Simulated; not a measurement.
# Dielectric response of Li2S (111) films, part 2 of 5

Wanted: ε of antifluorite Li2S (111) by finite fields on slabs, and the band edges against the vacuum where run.

Plane-wave DFT, PBE, built-in PAW (set soft_1); PAW set soft_1 (the session's first sound run).

So far, gap on the k-mesh (eV): step 2 (relaxing the slab, 6 atoms, units 2) 3.58.

### Step 3. Single point, 6 atoms, units 2, field 0.05 V/Å

A sawtooth potential applies the field, turning back in the middle of the vacuum. With the dipole correction the typed value is the field outside the slab. The induced dipole is small, so the SCF threshold is tight.

The input, input.yaml:

```yaml
crystal:
  lattice:
    - [4.0446507879, -2.9e-09, 0.0]
    - [-2.0223253915, 3.5027703332, 0.0]
    - [0.0, 0.0, 22.9536653096]
  atoms:
    - { symbol: Li, position: [0.6666666667, 0.3333333333, 0.3996419068] }
    - { symbol: S, position: [0.3333333333, 0.6666666667, 0.4271863188] }
    - { symbol: Li, position: [0.0, 0.0, 0.4652998619] }
    - { symbol: Li, position: [0.3333333333, 0.6666666667, 0.5347001493] }
    - { symbol: S, position: [0.0, 0.0, 0.5728136639] }
    - { symbol: Li, position: [0.6666666667, 0.3333333333, 0.6003580992] }
kpoints:
  mp_grid: { grid: [6, 6, 1] }
hamiltonian:
  xc: pbe
  pseudopotentials: { kind: paw, paw: { folder: soft_1 } }
scf:
  occupations: { method: fixed }
  convergence: { dr2_threshold: 1.0e-10 }
efield:
  axis: 3
  dipole_correction: true
  ramp_position: 0.97
  ramp_width: 0.06
  amplitude: 0.05
output:
  write_potential: true
  write_density: true
  volumetric_format: npy
```

Run with:

```bash
dft run input.yaml --threads 4 --pin off --max-ram 8192MiB --backend cpu --events-out ev --progress --plain --runs-dir out
```

Numbers of over 12 decimals in the logs are rounded to 6 here.

What it wrote:

```text
[...]
Crystal: 6 atoms, lattice volume = 325.196 Å³
Basis set: ecut = 420 eV, 6353 PW (Γ)
Bands: 18, of which v1, the nominal top of the filled ones, is band 12 counted from 1 (11 counted from 0)
Symmetry: 6 space group operations
k-points: 7 of 36 (time reversal used)
[...]
SCF iter   1: F=—  HF=-2632.176613 eV  |F-HF|=—  |Δ(HF+E_count)|=         —  Δρ=2.01e-2  dr2=4.86e0  ethr=3.10e-3  p=0.029 e·Å  D=1.59e-2 V/Å  ΔV_dip=-0.36 eV  dr2_dipole=1.58e-4  V_vac-E_F(+/−)=10.65/9.96 eV  ⟨swp⟩=6.4  Hψ=700  notcnv=0  defer=22
[...]
SCF iter  12: F=-2630.425546 eV  HF=-2630.425546 eV  |F-HF|=5.46e-12  |Δ(HF+E_count)|=  3.62e-10  Δρ=7.30e-8  dr2=1.71e-11  ethr=1.00e-12  p=0.022 e·Å  D=1.20e-2 V/Å  ΔV_dip=-0.27 eV  dr2_dipole=3.07e-14  V_vac-E_F(+/−)=5.15/4.38 eV  ⟨swp⟩=14.0  Hψ=760  notcnv=0
SCF 1 converged in 12 iterations: F = -2630.425546 eV  dr2 = 1.71e-11
[...]
WARN: The output density's exchange-correlation potential varies sharply where the density is thin. Do not read a vacuum level from v_tot or v_xc, or from such a field of the output density. On a cell that repeats whose density bears no net charge and no dipole along the vacuum's axis use v_es (v_loc + v_h of the components); under efield.dipole_correction with no amplitude use v_es + v_field, which holds any externa [...]
SCF converged after 12 iterations
[...]
Free energy (F): -2630.425546 eV
[...]
Internal energy: -2630.425546 eV  (E = F + TS)
E sigma→0 (E₀):  -2630.425546 eV
Fermi energy:    -2.775182 eV
Dipole field:    D = 0.011976 V/Å  (p = 0.021522 e·Å, saw-weighted, corrected)
Work function:   not extracted (applied field tilts the vacuum); planar V_es + V_field profile in the machine report
[...]
--- Band table (eV; the first three rows and the last of 7) ---
  k-point 0: bands = [... 8 lower, -3.0164, -3.0164, -2.7752, -2.7752, 0.7848, 1.2699, 1.9834, 2.5777, ... 2 higher]
  k-point 1: bands = [... 8 lower, -3.3924, -3.2786, -3.1658, -2.9458, 1.1797, 1.4972, 2.3386, 2.8014, ... 2 higher]
  k-point 2: bands = [... 8 lower, -4.0135, -3.6911, -3.2689, -3.1287, 1.5988, 2.1319, 2.4434, 3.2718, ... 2 higher]
  k-point 6: bands = [... 8 lower, -4.6077, -4.1121, -3.4274, -3.3912, 2.1816, 3.5140, 3.5687, 3.6136, ... 2 higher]
```

Run time: 1.1 s. Hardware: 4 threads of Intel Xeon Platinum 8559C (Emerald Rapids), shared host; peak memory 0.52 GiB.

Numbers from this step:

- gap on the k-mesh: 3.560 eV
- dipole along the normal: 0.02152 e·Å

The dipole is 0.0215 e·Å, and the gap on the mesh 3.560 eV.

### Step 4. Single point, 6 atoms, units 2, field -0.05 V/Å

input.yaml, as its differences from that of step 3:

```diff
@@ -25,3 +25,3 @@
   ramp_width: 0.06
-  amplitude: 0.05
+  amplitude: -0.05
 output:
```

What it wrote:

```text
[...]
Crystal: 6 atoms, lattice volume = 325.196 Å³
Basis set: ecut = 420 eV, 6353 PW (Γ)
Bands: 18, of which v1, the nominal top of the filled ones, is band 12 counted from 1 (11 counted from 0)
Symmetry: 6 space group operations
k-points: 7 of 36 (time reversal used)
[...]
k-point 0: bands = [... 8 lower, -3.0164, -3.0164, -2.7752, -2.7752, 0.7848, 1.2699, 1.9834, 2.5777, ... 2 higher]
  k-point 1: bands = [... 8 lower, -3.3924, -3.2786, -3.1658, -2.9458, 1.1797, 1.4972, 2.3386, 2.8014, ... 2 higher]
  k-point 2: bands = [... 8 lower, -4.0135, -3.6911, -3.2689, -3.1287, 1.5988, 2.1319, 2.4434, 3.2718, ... 2 higher]
  k-point 6: bands = [... 8 lower, -4.6077, -4.1121, -3.4274, -3.3912, 2.1816, 3.5140, 3.5687, 3.6136, ... 2 higher]
[key lines of the parts left out:]
SCF converged after 12 iterations
Free energy (F): -2630.425546 eV
Fermi energy:    -2.775182 eV
Dipole field:    D = -0.011975 V/Å  (p = -0.021521 e·Å, saw-weighted, corrected)
```

Elapsed: 1.1 s, on 4 threads; peak memory 0.51 GiB; 3.9 s of CPU time.

The dipole is -0.0215 e·Å, and the gap on the mesh 3.560 eV.

### Step 5. Response with the atoms held, 6 atoms, units 2

This step: plane-wave DFT, PBE, built-in PAW (set soft_1); response to a field along the normal, atoms held; PAW set soft_1.

The two fields give this film's response with the atoms held: the electronic part.

This step gave:

- equivalent conductor thickness p/(ε₀AE): 5.498 Å
- distance between the outer atoms: 4.607 Å
- thickness: 6.605 Å

Local field over the applied field, running mean. From the potentials at -0.05 and 0.05 V/Å; running mean over 3.302 Å, taken twice. Local field over applied field against z:

```
z (Å)  local field over applied field
  4.5                           0.994
  5.0                           0.985
  5.5                           0.965
  6.0                           0.930
  6.5                           0.874
  7.0                           0.799
  7.5                           0.705
  8.0                           0.601
  8.5                           0.498
  9.0                           0.406
  9.5                           0.333
 10.0                           0.281
 10.5                           0.249
 11.0                           0.235
 11.5                           0.232
 12.0                           0.236
 12.5                           0.251
 13.0                           0.285
 13.5                           0.339
 14.0                           0.414
 14.5                           0.507
 15.0                           0.611
 15.5                           0.714
 16.0                           0.806
 16.5                           0.881
 17.0                           0.934
 17.5                           0.968
 18.0                           0.986
 18.5                           0.994
```

Electrons, planar mean, per unit field. Table of induced electron density by z:

z (Å), induced electron density (e/Å³ per V/Å) and a bar from the least value:
```
      4.5    0.00000 ###############
      5.0    0.00001 ###############
      5.5    0.00003 ###############
      6.0    0.00009 ###############
      6.5    0.00023 ################
      7.0    0.00055 #################
      7.5    0.00121 ####################
      8.0    0.00232 #########################
      8.5    0.00332 ##############################
      9.0    0.00240 ##########################
      9.5    0.00008 ###############
     10.0    0.00003 ###############
     10.5   -0.00174 #######
     11.0   -0.00254 ###
     11.5    0.00014 ################
     12.0    0.00269 ###########################
     12.5    0.00150 ######################
     13.0   -0.00007 ###############
     13.5   -0.00015 ##############
     14.0   -0.00260 ###
     14.5   -0.00328 
     15.0   -0.00221 #####
     15.5   -0.00112 ##########
     16.0   -0.00051 #############
     16.5   -0.00021 ##############
     17.0   -0.00008 ###############
     17.5   -0.00003 ###############
     18.0   -0.00001 ###############
     18.5    0.00000 ###############
```

By hand: between -0.05 and 0.05 V/Å the dipole changes by 0.04304 e·Å, a slope of 0.4304 e·Å²/V. A perfect conductor of thickness t has p = ε₀AEt, so t = 180.95 × 0.4304 / 14.167 = 5.50 Å (e/ε₀ = 180.95 V·Å, A in Å²).

The induced dipole is that of a conductor 5.50 Å thick.

### Step 6. Field on, atoms free, 6 atoms, field 0.05 V/Å

This step: plane-wave DFT, PBE, built-in PAW (set soft_1); PAW set soft_1.

Now the atoms may follow the field. A weak field makes forces of meV/Å to tens of meV/Å, so the force tolerance is set well below the usual one.

input.yaml, as its differences from that of step 4:

```diff
@@ -25,3 +25,6 @@
   ramp_width: 0.06
-  amplitude: -0.05
+  amplitude: 0.05
+relax:
+  f_tol: 0.0006
+  max_steps: 70
 output:
```

What it wrote:

```text
[...]
Crystal: 6 atoms, lattice volume = 325.196 Å³
Basis set: ecut = 420 eV, 6353 PW (Γ), exchange–correlation on 60×60×320 points (8 copies of the dense FFT grid, shifted against one another)
Bands: 18, of which v1, the nominal top of the filled ones, is band 12 counted from 1 (11 counted from 0)
Symmetry: 6 space group operations
k-points: 7 of 36 (time reversal used)
[...]
SCF iter   1: F=—  HF=-2632.176640 eV  |F-HF|=—  |Δ(HF+E_count)|=         —  Δρ=2.01e-2  dr2=4.86e0  ethr=3.10e-3  p=0.029 e·Å  D=1.59e-2 V/Å  ΔV_dip=-0.36 eV  dr2_dipole=1.58e-4  V_vac-E_F(+/−)=10.65/9.96 eV  ⟨swp⟩=6.4  Hψ=700  notcnv=0  defer=22
[...]
SCF iter  12: F=-2630.425575 eV  HF=-2630.425575 eV  |F-HF|=6.82e-12  |Δ(HF+E_count)|=  3.72e-10  Δρ=7.74e-8  dr2=1.85e-11  ethr=1.00e-12  p=0.022 e·Å  D=1.20e-2 V/Å  ΔV_dip=-0.27 eV  dr2_dipole=6.97e-14  V_vac-E_F(+/−)=5.15/4.38 eV  ⟨swp⟩=7.4  Hψ=567  notcnv=0
SCF 1 converged in 12 iterations: F = -2630.425575 eV  dr2 = 1.85e-11
[...]
relax step   1: F+E_penalty+E_count = -2630.42557461 eV  Δ(F+E_penalty+E_count) = +0.000e0 eV  max|allowed force component| = 2.333e-2 eV/Å  Δτ_max = 0.0000 Å  (12 SCF iters, accepted)
[...]
SCF iter   9: F=-2630.425698 eV  HF=-2630.425698 eV  |F-HF|=7.73e-12  |Δ(HF+E_count)|=  1.59e-11  Δρ=3.91e-8  dr2=7.66e-12  ethr=1.00e-12  p=0.026 e·Å  D=1.47e-2 V/Å  ΔV_dip=-0.34 eV  dr2_dipole=6.74e-13  V_vac-E_F(+/−)=5.12/4.41 eV  ⟨swp⟩=7.6  Hψ=578  notcnv=0
SCF 2 converged in 9 iterations: F = -2630.425698 eV  dr2 = 7.66e-12
relax step   2: F+E_penalty+E_count = -2630.42569837 eV  Δ(F+E_penalty+E_count) = -1.238e-4 eV  max|allowed force component| = 1.536e-3 eV/Å  Δτ_max = 0.0039 Å  (9 SCF iters, accepted)
SCF iter   1: F=—  HF=-2630.425691 eV  |F-HF|=—  |Δ(HF+E_count)|=         —  Δρ=4.89e-6  dr2=4.28e-7  ethr=5.23e-8  p=0.026 e·Å  D=1.47e-2 V/Å  ΔV_dip=-0.34 eV  dr2_dipole=8.15e-8  V_vac-E_F(+/−)=5.12/4.41 eV  ⟨swp⟩=2.4  Hψ=278  notcnv=0  defer=25
[...]
SCF iter   5: F=-2630.425699 eV  HF=-2630.425699 eV  |F-HF|=1.96e-11  |Δ(HF+E_count)|=  3.84e-10  Δρ=1.38e-7  dr2=8.42e-11  ethr=1.00e-12  p=0.027 e·Å  D=1.47e-2 V/Å  ΔV_dip=-0.34 eV  dr2_dipole=1.16e-13  V_vac-E_F(+/−)=5.12/4.41 eV  ⟨swp⟩=6.0  Hψ=660  notcnv=0
SCF 3 converged in 5 iterations: F = -2630.425699 eV  dr2 = 8.42e-11
relax step   3: F+E_penalty+E_count = -2630.42569905 eV  Δ(F+E_penalty+E_count) = -6.749e-7 eV  max|allowed force component| = 1.066e-4 eV/Å  Δτ_max = 0.0003 Å  (5 SCF iters, accepted)
NSCF: frozen V_eff on 7 k-points
the band table was solved once a step of the walk had ended and its energy, with any forces and stress, was formed, with the checks that follow a solve (1211 applications of the Hamiltonian). They found nothing against the state; the energy, forces and stress were not computed again (output.eigenvalues in the input reference)
SCF converged after 5 iterations
[...]
Free energy (F): -2630.425699 eV
[...]
Internal energy: -2630.425699 eV  (E = F + TS)
E sigma→0 (E₀):  -2630.425699 eV
Fermi energy:    -2.776475 eV
Dipole field:    D = 0.014746 V/Å  (p = 0.026501 e·Å, saw-weighted, corrected)
Work function:   not extracted (applied field tilts the vacuum); planar V_es + V_field profile in the machine report
[...]
--- Forces (eV/Å), atoms counted from 1 ---
  atom   1  Li     0.00000000     0.00000000     0.00003581
  atom   2  S      0.00000000     0.00000000     0.00006242
  atom   3  Li     0.00000000    -0.00000000    -0.00010705
  atom   4  Li    -0.00000000     0.00000000    -0.00007250
  atom   5  S      0.00000000     0.00000000     0.00003564
  atom   6  Li     0.00000000    -0.00000000     0.00004325
  max |Σ_I F_I| component: 2.43e-6 eV/Å
--- Band table (eV; the first three rows and the last of 7) ---
  k-point 0: bands = [... 8 lower, -3.0153, -3.0153, -2.7765, -2.7765, 0.7929, 1.2609, 2.0213, 2.5896, ... 2 higher]
  k-point 1: bands = [... 8 lower, -3.3934, -3.2778, -3.1661, -2.9467, 1.1940, 1.4811, 2.3804, 2.8074, ... 2 higher]
  k-point 2: bands = [... 8 lower, -4.0134, -3.6906, -3.2697, -3.1291, 1.6015, 2.1355, 2.4363, 3.2937, ... 2 higher]
  k-point 6: bands = [... 8 lower, -4.6152, -4.1126, -3.4151, -3.4036, 2.1818, 3.5363, 3.5474, 3.6152, ... 2 higher]
--- Relaxed structure (3 steps of the walk, 3 accepted, 0 SCFs on fresh bases) ---
  F+E_penalty+E_count = -2630.42569905 eV   max|allowed force component| = 1.066e-4 eV/Å
  atoms:
    - { symbol: Li, position: [0.666667, 0.333333, 0.399799] }
    - { symbol: S, position: [0.333333, 0.666667, 0.427034] }
    - { symbol: Li, position: [0, 0, 0.465297] }
    - { symbol: Li, position: [0.333333, 0.666667, 0.534699] }
    - { symbol: S, position: [0, 0, 0.572661] }
    - { symbol: Li, position: [0.666667, 0.333333, 0.600510] }
```

Wall time 3.3 s (4 threads); peak memory 0.56 GiB.

No atom moved by 0.005 Å in the relaxation.

This step gave:

```
gap on the k-mesh       : 3.569 eV
dipole along the normal : 0.02650 e·Å
```

The relaxation took 3 steps and lowered the energy by 1.2e-4 eV; the largest force on the free atoms ends at 1.1e-4 eV/Å.

The dipole is 0.0265 e·Å, and the gap on the mesh 3.569 eV.

### Step 7. Relaxing in the field, 6 atoms, field -0.05 V/Å

The opposite sign, again from the field-free geometry; the difference of the two cancels what relaxes without a field.

input.yaml, as its differences from that of step 6:

```diff
@@ -25,3 +25,3 @@
   ramp_width: 0.06
-  amplitude: 0.05
+  amplitude: -0.05
 relax:
```

What it wrote:

```text
[...]
Crystal: 6 atoms, lattice volume = 325.196 Å³
Basis set: ecut = 420 eV, 6353 PW (Γ), exchange–correlation on 60×60×320 points (8 copies of the dense FFT grid, shifted against one another)
Bands: 18, of which v1, the nominal top of the filled ones, is band 12 counted from 1 (11 counted from 0)
Symmetry: 6 space group operations
k-points: 7 of 36 (time reversal used)
[...]
F+E_penalty+E_count = -2630.42569905 eV   max|allowed force component| = 1.068e-4 eV/Å
  atoms:
    - { symbol: Li, position: [0.666667, 0.333333, 0.399490] }
    - { symbol: S, position: [0.333333, 0.666667, 0.427339] }
    - { symbol: Li, position: [0, 0, 0.465301] }
    - { symbol: Li, position: [0.333333, 0.666667, 0.534703] }
    - { symbol: S, position: [0, 0, 0.572966] }
    - { symbol: Li, position: [0.666667, 0.333333, 0.600201] }
[key lines of the parts left out:]
SCF converged after 5 iterations
Free energy (F): -2630.425699 eV
Fermi energy:    -2.776475 eV
Dipole field:    D = -0.014746 V/Å  (p = -0.026501 e·Å, saw-weighted, corrected)
```

The job ended after 2.2 s (4 threads; peak memory 0.52 GiB; 7.6 s of CPU time).

Hardly anything moved in the relaxation; the energy changed by under 0.2 meV an atom.

The relaxation took 3 steps and lowered the energy by 1.2e-4 eV; the largest force on the free atoms ends at 1.1e-4 eV/Å.

The dipole is -0.0265 e·Å, and the gap on the mesh 3.569 eV.

### Step 8. Response with the atoms relaxed, 6 atoms, units 2

This step: plane-wave DFT, PBE, built-in PAW (set soft_1); response to a field along the normal, atoms relaxed; PAW set soft_1.

The two relaxed runs give the static response.

This step gave:

| Property | Result |
| --- | --- |
| equivalent conductor thickness p/(ε₀AE) | 6.769 Å |

Local field over the applied field, running mean. From the potentials at -0.05 and 0.05 V/Å; running mean over 3.302 Å, taken twice. Local field over applied field against z:

```
z (Å)  local field over applied field
  4.5                           0.994
  5.0                           0.986
  5.5                           0.966
  6.0                           0.896
  6.5                           0.792
  7.0                           0.702
  7.5                           0.607
  8.0                           0.480
  8.5                           0.346
  9.0                           0.228
  9.5                           0.193
 10.0                           0.183
 10.5                           0.149
 11.0                           0.116
 11.5                           0.107
 12.0                           0.119
 12.5                           0.153
 13.0                           0.185
 13.5                           0.194
 14.0                           0.236
 14.5                           0.358
 15.0                           0.492
 15.5                           0.618
 16.0                           0.709
 16.5                           0.802
 17.0                           0.906
 17.5                           0.969
 18.0                           0.987
 18.5                           0.995
```

The induced dipole is that of a conductor 6.77 Å thick.

### Step 9. Relaxing the slab, 9 atoms, units 3

This step: plane-wave DFT, PBE, built-in PAW (set soft_1); PAW set soft_1.

System of this step: Li2S (111), 3 units. The cell holds 9 atoms: 6 Li and 3 S. Its edges and angles: a = 4.045 Å, b = 4.045 Å, c = 26.256 Å, α = 90.0°, β = 90.0°, γ = 120.0°. It derives from Li2S (antifluorite Li2S). Vacuum lies along c.

The next thickness, treated alike, so that differences show the interior and the faces cancel.

The input, input.yaml:

```yaml
crystal:
  lattice:
    - [4.04465079, 0.0, 0.0]
    - [-2.02232539, 3.50277033, 0.0]
    - [0.0, 0.0, 26.2561088494]
  atoms:
    - { symbol: Li, position: [0.66666667, 0.33333333, 0.3427773724] }
    - { symbol: S, position: [0.33333333, 0.66666667, 0.3742218979] }
    - { symbol: Li, position: [0.0, 0.0, 0.4056664234] }
    - { symbol: Li, position: [0.33333333, 0.66666667, 0.4685554745] }
    - { symbol: S, position: [0.0, 0.0, 0.5] }
    - { symbol: Li, position: [0.66666667, 0.33333333, 0.5314445255] }
    - { symbol: Li, position: [0.0, 0.0, 0.5943335766] }
    - { symbol: S, position: [0.66666667, 0.33333333, 0.6257781021] }
    - { symbol: Li, position: [0.33333333, 0.66666667, 0.6572226276] }
kpoints:
  mp_grid: { grid: [6, 6, 1] }
hamiltonian:
  xc: pbe
  pseudopotentials: { kind: paw, paw: { folder: soft_1 } }
scf:
  occupations: { method: fixed }
  convergence: { dr2_threshold: 1.0e-09 }
efield:
  axis: 3
  dipole_correction: true
  ramp_position: 0.97
  ramp_width: 0.06
relax:
  f_tol: 0.003
  max_steps: 100
output:
  eigenvalues: true
  write_potential: true
  write_density: true
  volumetric_format: npy
  elf: true
```

What it wrote:

```text
[...]
Crystal: 9 atoms, lattice volume = 371.983 Å³
Basis set: ecut = 420 eV, 7299 PW (Γ), exchange–correlation on 60×60×360 points (8 copies of the dense FFT grid, shifted against one another)
Bands: 27, of which v1, the nominal top of the filled ones, is band 18 counted from 1 (17 counted from 0)
Symmetry: 6 space group operations
[...]
- { symbol: Li, position: [2.1445759007059815e-19, 0, 0.406559] }
    - { symbol: Li, position: [0.333333, 0.666667, 0.468325] }
    - { symbol: S, position: [0, 0, 0.500000] }
    - { symbol: Li, position: [0.666667, 0.333333, 0.531675] }
    - { symbol: Li, position: [-2.144573864600805e-19, 0, 0.593441] }
    - { symbol: S, position: [0.666667, 0.333333, 0.626266] }
    - { symbol: Li, position: [0.333333, 0.666667, 0.650438] }
[key lines of the parts left out:]
SCF converged after 6 iterations
Free energy (F): -3945.930708 eV
Fermi energy:    -2.108879 eV
Dipole field:    D = -0.000000 V/Å  (p = -0.000000 e·Å, saw-weighted, corrected)
Work function:   Φ+ = 4.7240 eV   Φ− = 4.7240 eV
```

Wall time 8.1 s (4 threads); peak memory 0.68 GiB; 27 s of CPU time.

Step by step:

```
step  energy less that of the first step (eV)  largest force component (eV/Å)
   1                                   0.0000                          0.3919
   2                                  -0.0694                          0.0535
   3                                  -0.0716                          0.0178
   4                                  -0.0717                          0.0099
   5                                  -0.0718                          0.0005
```

Forces are held to the 6 operations that the run works with; a distortion that breaks them can't arise in this run.

The atoms that moved most (Å):

```
atom     dx     dy      dz  length
 Li9  0.000  0.000  -0.178   0.178
 Li1  0.000  0.000   0.178   0.178
 Li3  0.000  0.000   0.023   0.023
 Li7  0.000  0.000  -0.023   0.023
  S8  0.000  0.000   0.013   0.013
  S2  0.000  0.000  -0.013   0.013
 Li4  0.000  0.000  -0.006   0.006
 Li6  0.000  0.000   0.006   0.006
```

The relaxation took 5 steps and lowered the energy by 0.072 eV; the largest force on the free atoms ends at 4.7e-4 eV/Å.

The gap is 3.62 eV, with the valence edge 4.72 eV and the conduction edge 1.11 eV under the upper vacuum level.

(Continued in part 3 of 5.)

[Logs are printed without paths, hosts, clocks, repeated set-up lines and the standing remarks that a program may print on its own settings, such as how far it seeks lower states.]

[Hosts, paths, dates, database ids (printed as entryN), source tags and the programs' standing remarks are cut or masked in the printed files.]

[Maps of the electrostatic potential energy from the program leave out the sawtooth potential of an applied field or a dipole correction, so their vacuum need not be flat; planar profiles and work functions include it.]
